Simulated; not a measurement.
# Band gap of HfS2 (1T monolayer) from density functionals to GW, part 2 of 2

Wanted: a ladder of band gaps for HfS2 (1T monolayer), from density functionals to G0W0.

Density functionals, hybrids and G0W0, plane waves, PAW. Known limits of the many-body steps: finite bands, screening cutoff and k mesh; no spin-orbit coupling in G0W0; screening cutoff under 40 eV in some runs.

So far. Step 2 (PBE on the 6×6×1 mesh): Over mesh and path the gap is 1.219 eV, from k = Γ to k = (0.500, 0.000, 0.000). The least direct gap found is 2.051 eV, at k = Γ. The program's warnings for this run: xc potential rough in thin density. Step 3 (PBE+SOC on the 6×6×1 mesh): Over mesh and listed points the gap is 1.157 eV, from k = Γ to k = (0.500, 0.000, 0.000). The least direct gap found is 1.960 eV, at k = Γ.

### Step 4. HSE06 on the 6×6×1 mesh

HSE06 mixes in a quarter of exact exchange at short range.

This step: DFT, HSE06, plane waves, PAW; PAW set soft_1.

The input, input.yaml:

```yaml
crystal:
  lattice:
    - [3.6221838344, 0.0, 0.0]
    - [-1.8110919172, 3.1369032178, 0.0]
    - [0.0, 0.0, 29.0]
  atoms:
    - { symbol: Hf, position: [0.0, 0.0, 0.5] }
    - { symbol: S, position: [0.3333333333, 0.6666666667, 0.5501038486] }
    - { symbol: S, position: [0.6666666667, 0.3333333333, 0.4498961514] }
  periodic: [true, true, false]
kpoints:
  mp_grid: { grid: [6, 6, 1] }
  band_path:
    path: [[0.0, 0.0, 0.0], [0.5, 0.0, 0.0], [0.3333333333, 0.3333333333, 0.0]]
    npoints: 1
hamiltonian:
  xc: hse06
  pseudopotentials: { kind: paw, paw: { folder: soft_1 } }
scf:
  occupations: { method: fixed }
  n_extra_bands: 5
output:
  eigenvalues: true
  write_density: true
  write_potential: true
  elf: true
  volumetric_format: npy
```

On the command line:

```bash
> dft run input.yaml --threads 3 --pin off --max-ram 92160MiB --backend cuda --events-out ev --progress --plain --runs-dir out --devices 1 --max-vram 13GiB
```

Numbers of over 12 decimals in the logs are rounded to 6 here.

What it wrote:

```text
[...]
GPUs: using 1 of 1 available (devices: 1).
[...]
davidson cushion auto → on  (no smearing: the cushion is to keep the highest requested band from converging to the state above it; pin scf.eigensolver.cushion to override)
[...]
GPU FFT provider: cuFFT
GPU libraries: cuBLAS 13.8.2, cuFFT 12.4.0, cuSOLVER 12.3.4
Crystal: 3 atoms, lattice volume = 329.511 Å³
Basis set: ecut = 420 eV, 6337 PW (Γ)
[...]
k-point 0: bands = [... 15 lower, -9.8891, -7.9742, -6.9918, -6.9918, -3.9781, -3.9781, -3.1787, -0.7670, ... 1 higher]
  k-point 1: bands = [... 15 lower, -9.7381, -8.6123, -7.6014, -7.5516, -4.1522, -3.1493, -2.6439, -1.1203, ... 1 higher]
  k-point 2: bands = [... 15 lower, -9.7834, -9.6135, -8.1499, -7.9926, -4.7208, -2.1166, -1.8914, -0.2424, ... 1 higher]
  k-point 6: bands = [... 15 lower, -10.8090, -9.0865, -9.0865, -9.0388, -3.1489, -2.2859, -2.2859, 0.0231, ... 1 higher]
  the weakly bound empty levels are not read free of the cell's end (exact_exchange)
[key lines of the parts left out:]
Free energy (F): -17532.677794 eV
Fermi energy:    -6.991769 eV
```

Wall time 20 s (1 × NVIDIA H100 80GB HBM3 (shared by 6 runs) with 3 threads of AMD EPYC 7R13 (Zen 3), shared host); peak memory 1.2 GiB.

This step gave:

```yaml
gap: 2.057 eV
valence_top_at: Γ
conduction_bottom_at: M
least_direct_gap: 3.014 eV
ionisation_potential_top_face: 6.992 eV
electron_affinity_top_face: 4.934 eV
exact_exchange_fraction: 0.25
```

Over mesh and listed points the gap is 2.057 eV, from k = Γ to k = (0.500, 0.000, 0.000). The least direct gap found is 3.014 eV, at k = Γ. HSE06 against PBE: 2.057 − 1.219 = +0.838 eV, with the same mesh, files and cutoff, and both edges at the same k points. The program's warnings for this run: xc potential rough in thin density.

### Step 5. G0W0@PBE, 6×6×1 mesh, 438 empty bands, screening to 70 eV, PAW set soft_1 files

G0W0 replaces the xc potential by a self-energy built once from the orbitals of the start. Levels are corrected in the window of bands that the input names, at points of the mesh.

This step: G0W0 on PBE, plane waves, PAW; PAW set soft_1.

The input, input.yaml:

```yaml
crystal:
  lattice:
    - [3.6221838344, 0.0, 0.0]
    - [-1.8110919172, 3.1369032178, 0.0]
    - [0.0, 0.0, 29.0]
  atoms:
    - { symbol: Hf, position: [0.0, 0.0, 0.5] }
    - { symbol: S, position: [0.3333333333, 0.6666666667, 0.5501038486] }
    - { symbol: S, position: [0.6666666667, 0.3333333333, 0.4498961514] }
  periodic: [true, true, false]
kpoints:
  mp_grid: { grid: [6, 6, 1] }
hamiltonian:
  xc: pbe
  pseudopotentials: { kind: paw, paw: { folder: soft_1 } }
scf:
  occupations: { method: fixed }
  convergence: { dr2_threshold: 1.0e-10 }
gw:
  n_empty_bands: 438
  ecut_chi: 70.0
  qp_bands: [v2, c2]
  qp_kpoints: band_edges
  screening: { model: contour_deformation }
```

What it wrote:

```text
GPUs: using 1 of 1 available (devices: 1).
[...]
GPU FFT provider: cuFFT
GPU libraries: cuBLAS 13.8.2, cuFFT 12.4.0, cuSOLVER 12.3.4
Crystal: 3 atoms, lattice volume = 329.511 Å³
Basis set: ecut = 420 eV, 6337 PW (Γ)
Bands: 23, of which v1, the nominal top of the filled ones, is band 19 counted from 1 (18 counted from 0)
Symmetry: 12 space group operations
[...]
k-points: 7 of 36
[...]
1    21     -3.5147   -11.2168    -4.5426   -16.5180  0.7194    -2.7298    -2.7560  root
[...]
6    18     -8.2331   -18.3721     2.6568   -15.1577  0.6788    -8.8038    -8.7905  root
     6    19     -8.1521   -18.1485     2.7547   -14.7276  0.6975    -8.8384    -8.8183  root
     6    20     -3.5360   -10.2892    -4.7812   -15.8182  0.7276    -2.7621    -2.7883  root
     6    21     -2.7289   -10.9504    -4.8450   -16.5577  0.7024    -1.9437    -1.9666  root
[key lines of the parts left out:]
SCF converged after 11 iterations
Free energy (F): -17531.032291 eV
Fermi energy:    -6.341305 eV
```

The job ended after 20 s (1 × NVIDIA H100 80GB HBM3 (shared by 6 runs) with 3 threads; peak memory 1.8 GiB; 28 s of CPU time).

Numbers from this step:

| Property | Result |
| --- | --- |
| bands summed | 457 |
| plane waves in the screening matrix | 477 |
| G0W0 gap over the corrected points | 2.375 eV |
| k of the valence top | 0, 0, 0 |
| k of the conduction bottom | 0, -0.5, 0 |
| starting gap on the mesh | 1.219 eV |
| Z at the valence top | 0.7286 |
| Z at the conduction bottom | 0.7386 |
| least direct G0W0 gap over the corrected points | 3.317 eV |

Over all 7 irreducible mesh points the G0W0 gap is 2.375 eV, from k = Γ to k = (0.000, -0.500, 0.000). The PBE gap of this run on the mesh is 1.219 eV. The two states that bound the G0W0 gap lie that far apart at the start, so the correction of the gap is 2.375 − 1.219 = +1.156 eV.

### Step 6. The ladder

Each gap is the least one over the points named; times are wall times on shared hosts, not benchmarks. A G0W0 time includes the run's own self-consistent start. Runs with listed points see these and the mesh alone, so an edge that moves elsewhere is missed. Rows marked * are further runs, not shown as steps, whose inputs differ from the G0W0 step on the same start in the columns given; solver thresholds can differ too. Symmetry makes (0.500, 0.000, 0.000) and (0.000, -0.500, 0.000) one point.

```csv
level,mesh,"files, cutoff","bands summed, screening",points,gap (eV),valence top,conduction bottom,least direct gap (eV),time
PBE,6×6×1,"soft_1 PAW, 420 eV",-,mesh and path,1.219,Γ,"(0.500, 0.000, 0.000)",2.051,4.2 s
PBE+SOC,6×6×1,"soft_1 PAW, 420 eV",-,mesh and listed points,1.157,Γ,"(0.500, 0.000, 0.000)",1.960,6.6 s
HSE06,6×6×1,"soft_1 PAW, 420 eV",-,mesh and listed points,2.057,Γ,"(0.500, 0.000, 0.000)",3.014,20 s
G0W0@PBE*,6×6×1,"soft_1 PAW, 420 eV","194, 38 eV",all 7 irreducible mesh points,2.305,Γ,"(0.000, -0.500, 0.000)",3.270,12 s
G0W0@PBE,6×6×1,"soft_1 PAW, 420 eV","457, 70 eV",all 7 irreducible mesh points,2.375,Γ,"(0.000, -0.500, 0.000)",3.317,20 s
```

### Step 7. What came out

```json
{
  "PBE, over mesh and path": "1.219 eV",
  "PBE+SOC, over mesh and listed points": "1.157 eV",
  "HSE06, over mesh and listed points": "2.057 eV",
  "G0W0@PBE (457 bands, 6×6×1), over all 7 irreducible mesh points": "2.375 eV",
  "known limits": "finite bands, screening cutoff and k mesh; no spin-orbit coupling in G0W0; screening cutoff under 40 eV in some runs"
}
```

**Reading.** The rows run from 1.157 eV (PBE+SOC) to 2.375 eV (G0W0@PBE (457 bands, 6×6×1)). They differ in bands and screening cutoff of G0W0 and the points over which the gap was sought as well as in level, so only pairs that share these are like for like. PBE+SOC against PBE: 1.157 − 1.219 = −0.062 eV, with the same mesh, set of files (read in its fully relativistic form for the spin-orbit run) and cutoff, and both edges at the same k points. The spin-orbit run sees mesh and listed points alone, so its gap is an upper bound: the coupling can move an edge off these points, and the change over the zone, its sign included where it is small, is not known. HSE06 against PBE: 2.057 − 1.219 = +0.838 eV, with the same mesh, files and cutoff, and both edges at the same k points. G0W0@PBE (457 bands, 6×6×1) moves the gap of its own start on the mesh by 2.375 − 1.219 = +1.156 eV, between the same two levels. Both edges that PBE shows over mesh and path lie at k points where levels were corrected. Levels at other points were not corrected, so a lower G0W0 gap elsewhere in the zone is not ruled out. What spin-orbit coupling does to the G0W0 levels was not computed, so no sum with the G0W0 gap is formed. For G0W0@PBE: from 194 bands and 38 eV to 457 bands and 70 eV the gap moves by 2.375 − 2.305 = +0.070 eV; bands and screening cutoff rise together, so their parts are not told apart. Two runs can't test a law of convergence, so the limit is not known. The G0W0 runs are scalar-relativistic. No pair of G0W0 runs that differ in the mesh alone is shown (6×6×1 is a supercell whose nearest images lie 22 Å apart), so the error from the mesh is not known here. G0W0 is shown with one set of atomic data (soft_1 PAW), so the error from the files is not known here. A screening cutoff under 40 eV is crude: G0W0@PBE with 194 bands at 38 eV.

[Paths, hosts, dates, memory and timing lines, banners, echoed tables and standing remarks are left out of the program output.]

[Logs are printed without paths, hosts, clocks, repeated set-up lines and the standing remarks that a program may print on its own settings, such as how far it seeks lower states.]

[Runs of the session that timed out or met a known fault of the program may be left out.]

[Cells called generated may have been cut or substituted from an entry of the Crystallography Open Database or the Materials Project.]

[Hosts, paths, dates, database ids (printed as entryN), source tags and the programs' standing remarks are cut or masked in the printed files.]
